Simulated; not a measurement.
# What YSb (model cell, started as CsCl type) distorts into, part 2 of 2

Which phase does YSb (model cell, started as CsCl type) fall into along its unstable mode, and how much energy does it gain?

DFT PBE, scalar-relativistic, plane waves, PAW.

So far, highest frequency on the path or at a solved wavevector (cm⁻¹): step 2 (response at finite wavevector) 142. Also lowest frequency on the path (cm⁻¹): step 2 -80.1.

The structure was built from a prototype and need not be the compound's stable phase.

### Step 5. Energy along the mode, all amplitudes (two of the runs are shown above)

An imaginary frequency means negative curvature, so the energy should fall and then rise again as anharmonic terms take over.

This step gave:

```yaml
depth_at_the_lowest_point_sampled: 16.49 meV/atom
largest_atomic_shift_at_that_point: 0.22 Å
```

Energy from the parent against largest atomic shift:

```tsv
largest atomic shift (Å)	energy from the parent (meV/atom)
0.000	0
0.040	-1.36
0.080	-4.86
0.140	-11.2
0.220	-16.5
0.320	-14.8
0.450	5.10
```

Displacement at unit largest shift by atom:

```tsv
atom	x (Å)	y (Å)	z (Å)	size
Y1	0.00	0.00	0.00	0.00
Y2	0.00	0.00	0.00	0.00
Sb3	1.00	0.00	0.00	1.00
Sb4	-1.00	0.00	0.00	1.00
```

The lowest of the steps tried is at 0.22 Å, 16.5 meV/atom below the parent; the bottom of the well need not coincide with a step.

### Step 6. Relaxing from the distorted cell

Starting from the lowest point found, all atoms and the cell are let go, so that strain and other modes of the same symmetry can join in.

input.yaml reads:

```yaml
crystal:
  lattice:
    - [-3.8018318259, 0.0, 0.0]
    - [0.0, -3.8018318259, -3.8018318259]
    - [0.0, -3.8018318259, 3.8018318259]
  atoms:
    - { symbol: "Y", position: [0.0, 0.5, 0.5] }
    - { symbol: "Y", position: [0.0, 1.0, 0.0] }
    - { symbol: Sb, position: [0.4421331584, 0.0, 0.5] }
    - { symbol: Sb, position: [0.5578668416, 0.5, 0.0] }
kpoints:
  mp_grid: { grid: [12, 8, 8] }
hamiltonian:
  xc: pbe
scf:
  occupations: { method: methfessel_paxton, width: 0.2 }
output:
  forces: true
  stress: true
  eigenvalues: true
relax:
  adjacent_minimum: "off"
  f_tol: 0.002
  max_steps: 120
  cell: { stress_tol: 0.03 }
```

Launch:

```bash
$ dft run input.yaml --threads 4 --pin off --max-ram 7168MiB --backend cpu --events-out ev --progress --plain --runs-dir out
```

Numbers of over 12 decimals in the logs are rounded to 6 here.

The program printed:

```text
[...]
Crystal: 4 atoms, lattice volume = 109.903 Å³
Basis set: ecut = 420 eV, 2101 PW (Γ), exchange–correlation on 54×72×72 points (8 copies of the dense FFT grid, shifted against one another)
Bands: 32, of which v1, the nominal top of the filled ones, is band 26 counted from 1 (25 counted from 0)
Symmetry: 16 space group operations
[...]
k-points: 105 of 768
[...]
SCF iter   1: F=—  HF=-20669.718252 eV  |F-HF|=—  |Δ(HF+E_count)|=         —  Δρ=5.75e-3  dr2=8.05e-2  ethr=1.77e-3  ⟨swp⟩=6.0  Hψ=14401  notcnv=0
[...]
SCF iter   6: F=-20669.701231 eV  HF=-20669.701231 eV  |F-HF|=2.36e-8  |Δ(HF+E_count)|=   9.08e-7  S|Δr|=    0.00e0  Δρ=7.12e-6  dr2=4.30e-8  ethr=1.92e-10  ⟨swp⟩=6.1  Hψ=16015  notcnv=0
SCF 1 converged in 6 iterations: F = -20669.701231 eV  dr2 = 4.30e-8
[...]
relax step   1: F+E_penalty+E_count = -20669.70123093 eV  Δ(F+E_penalty+E_count) = +0.000e0 eV  max|allowed force component| = 6.850e-2 eV/Å  Δτ_max = 0.0000 Å  P = +0.925 GPa  Ω = 109.903 Å³  (6 SCF iters, dr2 threshold 1.00e-7 eV, accepted)
Crystal: 4 atoms, lattice volume = 112.572 Å³
Basis set: ecut = 420 eV, 2177 PW (Γ), exchange–correlation on 54×72×72 points (8 copies of the dense FFT grid, shifted against one another)
[...]
SCF iter   5: F=-20669.716195 eV  HF=-20669.716195 eV  |F-HF|=7.94e-9  |Δ(HF+E_count)|=   1.07e-8  S|Δr|=    0.00e0  Δρ=1.37e-5  dr2=2.30e-7  ethr=7.69e-10  ⟨swp⟩=4.5  Hψ=15294  notcnv=0
SCF 2 converged in 5 iterations: F = -20669.716195 eV  dr2 = 2.30e-7
relax step   2: F+E_penalty+E_count = -20669.71619490 eV  Δ(F+E_penalty+E_count) = -1.496e-2 eV  max|allowed force component| = 1.014e-1 eV/Å  Δτ_max = 0.0305 Å  P = -0.503 GPa  Ω = 112.572 Å³  energy of the carried Pulay correction = -3.185e-4 eV  (5 SCF iters, dr2 threshold 4.00e-7 eV, accepted)
Crystal: 4 atoms, lattice volume = 113.076 Å³
Basis set: ecut = 420 eV, 2225 PW (Γ), exchange–correlation on 54×72×72 points (8 copies of the dense FFT grid, shifted against one another)
[...]
SCF iter   6: F=-20669.733079 eV  HF=-20669.733079 eV  |F-HF|=7.04e-9  |Δ(HF+E_count)|=   1.68e-8  S|Δr|=    0.00e0  Δρ=5.14e-6  dr2=2.32e-8  ethr=7.69e-10  ⟨swp⟩=6.1  Hψ=12988  notcnv=0
the search or the solves at the SCF's close seem to have found levels that the self-consistency loop had missed (the run counts 1). By its estimate they hold under 1e-12 electrons; where the run keeps them, the occupations were computed again with them
SCF 3 converged in 6 iterations: F = -20669.733079 eV  dr2 = 2.32e-8
relax step   3: F+E_penalty+E_count = -20669.73307860 eV  Δ(F+E_penalty+E_count) = -1.688e-2 eV  max|allowed force component| = 6.858e-2 eV/Å  Δτ_max = 0.0494 Å  P = -0.716 GPa  Ω = 113.076 Å³  energy of the carried Pulay correction = -3.779e-4 eV  (6 SCF iters, dr2 threshold 4.00e-7 eV, accepted)
[...]
relax step   4: F+E_penalty+E_count = -20669.76056240 eV  Δ(F+E_penalty+E_count) = -2.748e-2 eV  max|allowed force component| = 5.474e-2 eV/Å  Δτ_max = 0.0410 Å  P = -0.872 GPa  Ω = 113.110 Å³  energy of the carried Pulay correction = -3.818e-4 eV  (6 SCF iters, dr2 threshold 4.00e-7 eV, accepted)
[...]
relax step   5: F+E_penalty+E_count = -20669.80840238 eV  Δ(F+E_penalty+E_count) = -4.784e-2 eV  max|allowed force component| = 1.147e-1 eV/Å  Δτ_max = 0.0726 Å  P = -0.174 GPa  Ω = 111.232 Å³  energy of the carried Pulay correction = -1.596e-4 eV  (6 SCF iters, dr2 threshold 4.00e-7 eV, accepted)
[...]
relax step   6: F+E_penalty+E_count = -20669.81528007 eV  Δ(F+E_penalty+E_count) = -6.878e-3 eV  max|allowed force component| = 6.591e-2 eV/Å  Δτ_max = 0.0416 Å  P = +0.186 GPa  Ω = 110.099 Å³  energy of the carried Pulay correction = -2.370e-5 eV  (5 SCF iters, dr2 threshold 4.00e-7 eV, accepted)
[...]
relax step   7: F+E_penalty+E_count = -20669.81843836 eV  Δ(F+E_penalty+E_count) = -3.158e-3 eV  max|allowed force component| = 9.131e-3 eV/Å  Δτ_max = 0.0529 Å  P = +0.020 GPa  Ω = 109.633 Å³  energy of the carried Pulay correction = +3.265e-5 eV  (5 SCF iters, dr2 threshold 2.72e-7 eV, accepted)
[...]
relax step   8: F+E_penalty+E_count = -20669.81850844 eV  Δ(F+E_penalty+E_count) = -7.008e-5 eV  max|allowed force component| = 8.695e-5 eV/Å  Δτ_max = 0.0075 Å  P = +0.012 GPa  Ω = 109.738 Å³  energy of the carried Pulay correction = +1.987e-5 eV  (6 SCF iters, dr2 threshold 5.21e-9 eV, accepted)
Basis set: ecut = 420 eV, 2143 PW (Γ), exchange–correlation on 48×80×80 points (8 copies of the dense FFT grid, shifted against one another)
[...]
SCF iter   5: F=-20669.818479 eV  HF=-20669.818479 eV  |F-HF|=1.46e-11  |Δ(HF+E_count)|=  2.91e-11  S|Δr|=    0.00e0  Δρ=6.63e-8  dr2=5.45e-12  ethr=1.00e-12  ⟨swp⟩=5.4  Hψ=16396  notcnv=0
SCF 9 converged in 5 iterations: F = -20669.818479 eV  dr2 = 5.45e-12
relax step   9: F+E_penalty+E_count = -20669.81847871 eV  Δ(F+E_penalty+E_count) = +2.973e-5 eV  max|allowed force component| = 1.875e-4 eV/Å  Δτ_max = 0.0000 Å  P = +0.009 GPa  Ω = 109.738 Å³  stress off target by 1.21e-2 GPa  SCF on the basis re-selected at this cell (its energy is not comparable with the rows above)  (5 SCF iters)
basis re-selected at this cell: Δ(F+E_penalty+E_count) = +2.973e-5 eV, ΔP = -0.003 GPa vs the last step (what re-selecting the basis moved, of the pressure what is left beyond the Pulay correction that the steps carried, after the strain that the cell walked since its last selection, with what the two solves' SCF thresholds leave and, on support functions, any second-order correction that the steps lacked; it is no measure of the basis error at this ecutwfc). The dense FFT grid was sized anew with the basis: this SCF ran on 24×40×40 points, the steps before it on 27×36×36, so part of this shift can come from that change (see relax.cell in the input reference). [rest of the remark cut]
SCF converged after 5 iterations
[...]
Free energy (F): -20669.818479 eV
[...]
Internal energy: -20669.820545 eV  (E = F + TS)
E sigma→0 (E₀):  -20669.818995 eV
Entropy (-TS):   0.002067 eV (0.517 meV/atom)
Fermi energy:    11.601724 eV
[...]
--- Forces (eV/Å), atoms counted from 1 ---
  atom   1  Y     -0.00000000     0.00000000     0.00000000
  atom   2  Y      0.00000000    -0.00000000    -0.00000000
  atom   3  Sb    -0.00018753     0.00000000    -0.00000000
  atom   4  Sb     0.00018753    -0.00000000     0.00000000
  max |Σ_I F_I| component: 5.20e-18 eV/Å
--- Stress (GPa, compression-positive) ---
        0.012123      -0.000000       0.000000
       -0.000000       0.007750      -0.000000
        0.000000      -0.000000       0.007750
  P = ⅓ Tr σ = 0.0092 GPa (0.092 kbar)
--- Band table (eV; the first three rows and the last of 105) ---
  k-point 0: bands = [... 22 lower, 10.4520, 10.6975, 10.7828, 11.0034, 11.0034, 13.6130, 13.9953, 14.3112, ... 2 higher]
  k-point 1: bands = [... 22 lower, 10.2115, 10.2209, 10.6654, 11.1237, 11.6471, 13.5160, 13.9038, 14.0865, ... 2 higher]
  k-point 2: bands = [... 22 lower, 9.3715, 9.6580, 11.0644, 11.2543, 12.4405, 13.3090, 13.5357, 14.1840, ... 2 higher]
  k-point 104: bands = [... 22 lower, 9.0268, 9.0268, 10.4143, 10.4143, 12.6715, 12.6715, 13.0157, 13.0157, ... 2 higher]
--- Relaxed structure (8 steps of the walk, 8 accepted, 1 SCFs on fresh bases) ---
  F+E_penalty+E_count = -20669.81847871 eV   max|allowed force component| = 1.875e-4 eV/Å   (the final SCF, on the basis selected at the relaxed cell)
  cell:  # Å, volume = 109.7384 Å³
    - [-3.442141, 0, 0]
    - [0, -3.992547, -3.992547]
    - [0, -3.992547, 3.992547]
  atoms:
    - { symbol: Y, position: [4.562862208051902e-19, 0.500000, 0.500000] }
    - { symbol: Y, position: [4.562862208051903e-19, 1.000000, 0.0] }
    - { symbol: Sb, position: [0.414162, 0.0, 0.500000] }
    - { symbol: Sb, position: [0.585838, 0.500000, 0.0] }
```

Wall time 49 s (4 threads of Arm Neoverse V1, shared host); peak memory 0.62 GiB; 3.2 min of CPU time.

The steps of the relaxation:

```tsv
step	energy less that of the first step (eV)	largest force component (eV/Å)	pressure (GPa)	volume (Å³)
1	0.0000	0.0685	0.93	109.90
2	-0.0150	0.1014	-0.50	112.57
3	-0.0318	0.0686	-0.72	113.08
4	-0.0593	0.0547	-0.87	113.11
5	-0.1072	0.1147	-0.17	111.23
6	-0.1140	0.0659	0.19	110.10
7	-0.1172	0.0091	0.02	109.63
8	-0.1173	0.0001	0.01	109.74
9*	-0.1172	0.0002	0.01	109.74
```

Relaxation steps marked * repeat the geometry before them on a plane-wave basis chosen anew for their cell, so energy and pressure can jump there.

Forces are held to the 16 operations that the run works with; a distortion that breaks them can't arise in this run.

```tsv
cell as run	before	after	change
a (Å)	3.802	3.442	-9.5 %
b (Å)	5.377	5.646	+5.0 %
c (Å)	5.377	5.646	+5.0 %
volume (Å³/atom)	27.48	27.43	-0.1 %
```

The atoms that moved most (Å, as changes of fractional coordinates times the final cell):

```tsv
atom	dx	dy	dz	length
Sb4	-0.096	0.000	0.000	0.096
Sb3	0.096	0.000	0.000	0.096
```

Final coordinates:

```cif
data_structure
_symmetry_space_group_name_H-M 'P 1'
_symmetry_Int_Tables_number 1
_cell_length_a 3.4421
_cell_length_b 5.6463
_cell_length_c 5.6463
_cell_angle_alpha 90.000
_cell_angle_beta 90.000
_cell_angle_gamma 90.000
_cell_volume 109.74
loop_
_atom_site_label
_atom_site_type_symbol
_atom_site_fract_x
_atom_site_fract_y
_atom_site_fract_z
_atom_site_occupancy
Y1 Y 0.00000 0.50000 0.50000 1
Y2 Y 0.00000 0.00000 0.00000 1
Sb3 Sb 0.41416 0.00000 0.50000 1
Sb4 Sb 0.58584 0.50000 0.00000 1
```

Numbers from this step:

```
pressure        : 0.009207 GPa
volume per atom : 27.43 Å³
```

The distorted start has space group P4/nmm; the relaxation ends in P4/nmm.

### Step 7. The new phase in its own primitive cell

The relaxed structure is symmetrised, reduced to its primitive cell and relaxed tightly, as its phonons need.

input.yaml, the sections that differ from step 6:

```yaml
crystal:
  lattice:
    - [5.6463140075, 0.0, 0.0]
    - [0.0, 5.6463140075, 0.0]
    - [0.0, 0.0, 3.4421410611]
  atoms:
    - { symbol: "Y", position: [0.5, 0.5, 0.0] }
    - { symbol: "Y", position: [0.0, 0.0, 0.0] }
    - { symbol: Sb, position: [0.0, 0.5, 0.4141615677] }
    - { symbol: Sb, position: [0.5, 0.0, 0.5858384323] }
kpoints:
  mp_grid: { grid: [8, 8, 12] }
relax:
  adjacent_minimum: "off"
  f_tol: 0.001
  max_steps: 60
  cell: { stress_tol: 0.01 }
# hamiltonian, scf, output: as in step 6
```

The program printed:

```text
[...]
Crystal: 4 atoms, lattice volume = 109.738 Å³
Basis set: ecut = 420 eV, 2143 PW (Γ), exchange–correlation on 80×80×48 points (8 copies of the dense FFT grid, shifted against one another)
Bands: 32, of which v1, the nominal top of the filled ones, is band 26 counted from 1 (25 counted from 0)
Symmetry: 16 space group operations
[...]
k-points: 105 of 768
[...]
--- Relaxed structure (2 steps of the walk, 2 accepted, 1 SCFs on fresh bases) ---
[...]
cell:  # Å, volume = 109.7646 Å³
    - [5.646669, 0, 0]
    - [0, 5.646669, 0]
    - [0, 0, 3.442530]
  atoms:
    - { symbol: Y, position: [0.5, 0.5, 0] }
    - { symbol: Y, position: [0, 0.0, 0] }
    - { symbol: Sb, position: [0, 0.5, 0.414183] }
    - { symbol: Sb, position: [0.5, 0.0, 0.585817] }
[key lines of the parts left out:]
SCF converged after 4 iterations
Free energy (F): -20669.818479 eV
Fermi energy:    11.598370 eV
P = ⅓ Tr σ = -0.0057 GPa (-0.057 kbar)
```

Run time: 16 s. Hardware: 4 threads; peak memory 0.62 GiB; 62 s of CPU time.

Little changed from the start: no atom moved by 0.005 Å and no cell edge by 0.1 %.

Numbers from this step:

- pressure: -0.005702 GPa
- volume per atom: 27.44 Å³

The largest force component left is 0.48 meV/Å and the pressure is -0.006 GPa, within the tolerances set. The cell now holds 27.44 Å³/atom.

### Step 8. Modes of the new phase, k-mesh 8×8×12

A relaxed structure may still be a saddle point, so its zone-centre modes are computed. No field response is asked, since the mesh shows no gap.

input.yaml, the sections that differ from step 7:

```yaml
crystal:
  lattice:
    - [5.6466693567, 0.0, 0.0]
    - [0.0, 5.6466693567, 0.0]
    - [0.0, 0.0, 3.4425296261]
  atoms:
    - { symbol: "Y", position: [0.5, 0.5, 0.0] }
    - { symbol: "Y", position: [0.0, 0.0, 0.0] }
    - { symbol: Sb, position: [0.0, 0.5, 0.4141834865] }
    - { symbol: Sb, position: [0.5, 0.0, 0.5858165135] }
output:
  eigenvalues: true
phonons:
  method: dfpt
# kpoints, hamiltonian, scf: as in step 7
# relax: removed
```

The program printed:

```text
zone centre: on kpoints.mp_grid the ground state, and the responses unless they are solved on pairs of k-points, stand on 175 of the mesh's 768 k-points, reduced under 4 symmetry operations, with k and −k counted as one. Each operation leaves every solved displacement unchanged or reverses it
[...]
Crystal: 4 atoms, lattice volume = 109.765 Å³
Basis set: ecut = 420 eV, 2143 PW (Γ), exchange–correlation on 80×80×48 points (8 copies of the dense FFT grid, shifted against one another)
Bands: 32, of which v1, the nominal top of the filled ones, is band 26 counted from 1 (25 counted from 0)
Symmetry: 16 space group operations
k-points: 175 of 768 (irreducible under 4 space group operations, time reversal used)
[...]
SCF iter   1: F=—  HF=-20669.823041 eV  |F-HF|=—  |Δ(HF+E_count)|=         —  Δρ=3.72e-3  dr2=2.04e-2  ethr=1.77e-3  ⟨swp⟩=6.1  Hψ=24221  notcnv=0
[...]
SCF iter   9: F=-20669.818479 eV  HF=-20669.818479 eV  |F-HF|=3.64e-12  |Δ(HF+E_count)|=  6.91e-11  S|Δr|=    0.00e0  Δρ=1.06e-7  dr2=9.57e-12  ethr=1.00e-12  ⟨swp⟩=6.2  Hψ=28112  notcnv=0
SCF 1 converged in 9 iterations: F = -20669.818479 eV  dr2 = 9.57e-12
[...]
DFPT response loops at Γ: preconditioner auto → Kerker (q_TF=auto, 2.409 Å⁻¹) (partly filled bands, converged f_vac=0.000); β = 1.00, the filter's whole step (`scf.mixing.beta` (0.50) is not read by the response loops under this deck's `scf.mixing.preconditioner`; to damp them name `kerker` or `kerker_dos`, under which they read `scf.mixing.beta`, and type it under 1.00, their step now; both keys bind the ground state too); Broyden in place of MSR1
SCF converged after 9 iterations
[...]
Free energy (F): -20669.818479 eV
[...]
Internal energy: -20669.820540 eV  (E = F + TS)
E sigma→0 (E₀):  -20669.818994 eV
Entropy (-TS):   0.002061 eV (0.515 meV/atom)
Fermi energy:    11.598370 eV
[...]
--- Band table (eV; the first three rows and the last of 175) ---
  k-point 0: bands = [... 22 lower, 10.4487, 10.6945, 10.7800, 11.0001, 11.0001, 13.6083, 13.9917, 14.3062, ... 2 higher]
  k-point 1: bands = [... 22 lower, 10.6434, 10.6690, 10.8378, 10.9752, 10.9752, 12.8710, 13.4986, 14.0190, ... 2 higher]
  k-point 2: bands = [... 22 lower, 10.1646, 10.8964, 10.8964, 11.0056, 11.2106, 11.6723, 12.7964, 14.0957, ... 2 higher]
  k-point 174: bands = [... 22 lower, 9.0235, 9.0235, 10.4113, 10.4113, 12.6682, 12.6682, 13.0122, 13.0122, ... 2 higher]
--- Phonons (Γ-DFPT): 4 representative perturbations + reference, on 175 of 768 k-points (Σ response iterations 12) ---
  k mesh reduced under 4 symmetry operations, with k and −k counted as one. Each operation leaves every solved displacement unchanged or reverses it
  ASR residual: 2.370e-5 → 0.000e0 eV/Å²; symmetrization residual: 2.290e-5 eV/Å²
  ASR residual per site (eV/Å²): 2.37e-5 2.37e-5 2.36e-5 2.36e-5
  Γ frequencies (cm⁻¹): 0.00 0.00 0.00 35.37 62.52 69.53 69.53 91.34 134.15 134.15 148.83 148.83
  non-analytic LO–TO correction: not included (Born effective charges unavailable; polar crystals: no LO–TO splitting at Γ)
```

Wall time 84 s (4 threads); peak memory 2.2 GiB; 5.3 min of CPU time.

Numbers from this step:

- sum-rule residual before enforcement: 2.37e-5 eV/Å²
- point group: 4/mmm
- highest optical mode at the zone centre (no LO-TO term): 148.8 cm⁻¹
- lowest optical zone-centre mode: 35.37 cm⁻¹

Patterns of degenerate modes are one choice out of their space. The modes at Γ (shares of kinetic energy by element, %):

```tsv
mode	frequency (cm⁻¹)	symmetry	Y %	Sb %
1	0.0	acoustic	42	58
2	0.0	acoustic	42	58
3	0.0	acoustic	42	58
4	35.4	B1g	100	0
5	62.5	A1g	0	100
6	69.5	Eg	35	65
7	69.5	Eg	35	65
8	91.3	A2u	58	42
9	134.2	Eu	58	42
10	134.2	Eu	58	42
11	148.8	Eg	65	35
12	148.8	Eg	65	35
```

Displacements in mode 4 (35.4 cm⁻¹), the largest set to 1:
```
Y1   0.00  0.00 -1.00
Y2   0.00  0.00  1.00
Sb3  0.00  0.00  0.00
Sb4  0.00  0.00  0.00
```

Displacements in mode 6 (69.5 cm⁻¹), the largest set to 1:
```
Y1  -0.86 -0.06  0.00
Y2   0.86  0.06  0.00
Sb3 -1.00  0.07  0.00
Sb4  1.00 -0.07  0.00
```

Before it was imposed, the acoustic sum rule was missed by 2.4e-5 eV/Å². Small misses are needed for a sound result but don't prove that mesh and cutoff are converged. The lowest optical mode is real, 35.4 cm⁻¹.

### Step 9. Outcome

| Quantity | Value |
| --- | --- |
| unstable mode of the parent | q = (0, -0.5, -0.5), 80i cm⁻¹ |
| depth at the lowest point sampled | 16.5 meV/atom |
| largest atomic shift at that point | 0.22 Å |
| space group reached (within 0.01 Å) | P4/nmm |
| energy gained over the parent (first relaxation, on the mesh of the frozen mode) | 45.5 meV/atom |
| volume per atom, phase reached | 27.4 Å³ |
| lowest optical zone-centre mode, phase reached | 35.4 cm⁻¹ |
| highest optical mode at the zone centre (no LO-TO term), phase reached | 149 cm⁻¹ |

**Reading.** Along this mode the structure falls into P4/nmm, 45.5 meV/atom below the parent. At the parent's cell the well is 16.49 meV/atom deep on the steps tried, with its lowest point at a shift of 0.22 Å. Relaxing atoms and cell changes the gain by +29.03 meV/atom against the lowest step (energies at zero smearing). Most of the total comes from this relaxation. The new phase has no imaginary mode at the zone centre of its cell; other wavevectors were not checked. Of the 4 patterns followed to their end from this parent, this one ends 148 meV/atom above the lowest, P6_3/mmc. Each path keeps the symmetry of its pattern, so a lower phase may lie along a pattern not tried. With no gap, or one that is small against the smearing, the frequencies hang on the k mesh and the smearing, most of all near Kohn anomalies. A semilocal functional can close a gap that the real compound would have, so the metallic treatment may be an artefact of the level. Spin-orbit coupling is left out, which can matter for the heavy elements here. A phonon run warned that its eigensolver left some bands unconverged in a pass. The starting cell was built on a prototype and not taken from a measurement, so the phase need not exist.

[Logs are printed without paths, hosts, clocks, repeated set-up lines and the standing remarks that a program may print on its own settings, such as how far it seeks lower states.]

[Hosts, paths, dates, database ids (printed as entryN), source tags and the programs' standing remarks are cut or masked in the printed files.]
